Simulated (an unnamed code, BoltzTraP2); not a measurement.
The electronic bands computed for BeTe2Pb (invented, CuAu-ordered zincblende type), space group P-4m2.

Method: DFT PBEsol, scalar-relativistic, plane waves, PAW (unnamed code). Settings: cutoff 420 eV, 8×8×6 k-mesh, Gaussian occupations, smearing width 0.01 eV, band mesh 14×14×8. Semilocal functionals usually give gaps that are too small, and light masses that are too light along with them. Spin–orbit coupling is left out, which can shift and split bands of the heavier elements. The structure was built on a prototype and is not known to exist; its stability against other structures was not tested.

The electronic bands at the labelled points (eV, zero at the Fermi level of the run; v1 is the highest filled band, c1 the lowest empty one):

| point | v4 | v3 | v2 | v1 | c1 | c2 | c3 | c4 |
| --- | --- | --- | --- | --- | --- | --- | --- | --- |
| Γ | -2.25 | -2.20 | -0.74 | -0.74 | 1.64 | 1.88 | 1.88 | 1.94 |
| halfway | -2.65 | -2.50 | -0.87 | -0.41 | 0.90 | 2.06 | 2.27 | 3.28 |
| X | -3.47 | -2.21 | -1.16 | -0.04 | 1.59 | 2.26 | 2.29 | 2.94 |
| halfway | -3.46 | -3.10 | -2.49 | -1.07 | 0.69 | 1.24 | 3.48 | 3.74 |
| M | -3.35 | -3.31 | -3.11 | -2.38 | 0.04 | 0.04 | 2.26 | 4.78 |
| halfway | -3.67 | -2.53 | -2.09 | -0.72 | 0.66 | 2.02 | 3.28 | 4.36 |
| Γ | -2.25 | -2.20 | -0.74 | -0.74 | 1.64 | 1.88 | 1.88 | 1.94 |
| halfway | -2.86 | -1.05 | -1.05 | -0.87 | 1.74 | 2.06 | 2.21 | 2.39 |
| Z | -2.75 | -1.34 | -1.34 | -0.14 | 1.63 | 1.95 | 2.31 | 2.99 |
| halfway | -2.54 | -2.51 | -1.21 | -0.73 | 1.27 | 2.08 | 2.82 | 2.85 |
| R | -2.54 | -2.35 | -2.20 | -1.11 | 0.13 | 2.50 | 2.63 | 3.45 |
| halfway | -3.57 | -2.88 | -2.53 | -0.88 | 0.62 | 1.27 | 3.20 | 3.68 |
| A | -3.59 | -3.59 | -3.44 | -0.36 | 1.22 | 1.22 | 2.31 | 3.48 |
| halfway | -3.55 | -2.72 | -1.80 | -0.86 | 0.93 | 1.86 | 3.49 | 3.92 |
| Z | -2.75 | -1.34 | -1.34 | -0.14 | 1.63 | 1.95 | 2.31 | 2.99 |
| jump to X | -3.47 | -2.21 | -1.16 | -0.04 | 1.59 | 2.26 | 2.29 | 2.94 |
| halfway | -2.93 | -2.20 | -1.14 | -1.06 | 0.84 | 2.43 | 2.78 | 2.95 |
| R | -2.54 | -2.35 | -2.20 | -1.11 | 0.13 | 2.50 | 2.63 | 3.45 |
| jump to M | -3.35 | -3.31 | -3.11 | -2.38 | 0.04 | 0.04 | 2.26 | 4.78 |
| halfway | -3.48 | -3.48 | -3.37 | -1.33 | 0.53 | 0.53 | 2.70 | 3.51 |
| A | -3.59 | -3.59 | -3.44 | -0.36 | 1.22 | 1.22 | 2.31 | 3.48 |

**Question.** What are the main numbers here, and why do they look so?

On this path the gap is indirect, 0.08 eV, with the valence top at X and the conduction bottom at M. The least direct gap is 1.24 eV. The 48 valence electrons fill 24 bands exactly, which allows a gap.

Wall times in the study that this comes from, which may hold more runs than are used here (BeTe2Pb, 4 atoms), all on 2 threads of AMD EPYC 9R45 (Zen 5), shared host:

| program | run | level | k-mesh | cutoff | dense mesh | runs | wall time |
| --- | --- | --- | --- | --- | --- | --- | --- |
| unnamed code | SCF | PBEsol | 4×4×4 | 420 eV | – | 1 | 0.95 s |
| unnamed code | cell relaxation | PBEsol | 6×6×4 | 420 eV | – | 1 | 13 s |
| unnamed code | cell relaxation | PBEsol | 8×8×6 | 420 eV | – | 2 | 12 to 13 s each |
| unnamed code | SCF, dense-mesh levels and bands, from a saved state | PBEsol | 8×8×6 | 420 eV | 14×14×8 | 1 | 12 s |
| unnamed code | SCF and states at listed k-points, from a saved state | PBEsol | 8×8×6 | 420 eV | – | 3 | 4.5 to 14 s each |
| BoltzTraP2 | BoltzTraP2 interpolation and integration | PBEsol | – | – | 14×14×8 | 1 | 2.6 s |
| unnamed code | relaxation of atoms and states at listed k-points | PBEsol | 8×8×4 | 420 eV | – | 6 | 7.2 to 14 s each |
| unnamed code | relaxation of atoms | PBEsol | 8×8×4 | 420 eV | – | 1 | 7.8 s |
| unnamed code | SCF (altered settings) | PBEsol | 8×8×4 | 420 eV | – | 1 | 3.8 s |
| unnamed code | SCF | PBEsol | 8×8×4 | 420 eV | – | 1 | 7.7 s |
| unnamed code | SCF | PBE, spin-orbit | 8×8×6 | 420 eV | – | 1 | 19 s |
| unnamed code | SCF (altered settings) | PBE, spin-orbit | 8×8×6 | 420 eV | – | 1 | 16 s |
| unnamed code | SCF, dense-mesh levels and bands, from a saved state | PBE, spin-orbit | 8×8×6 | 420 eV | 12×12×8 | 1 | 68 s |
| BoltzTraP2 | BoltzTraP2 interpolation and integration | PBE, spin-orbit | – | – | 12×12×8 | 1 | 2.5 s |

[Hosts, paths, dates, database ids (printed as entryN), source tags and the programs' standing remarks are cut or masked in the printed files.]
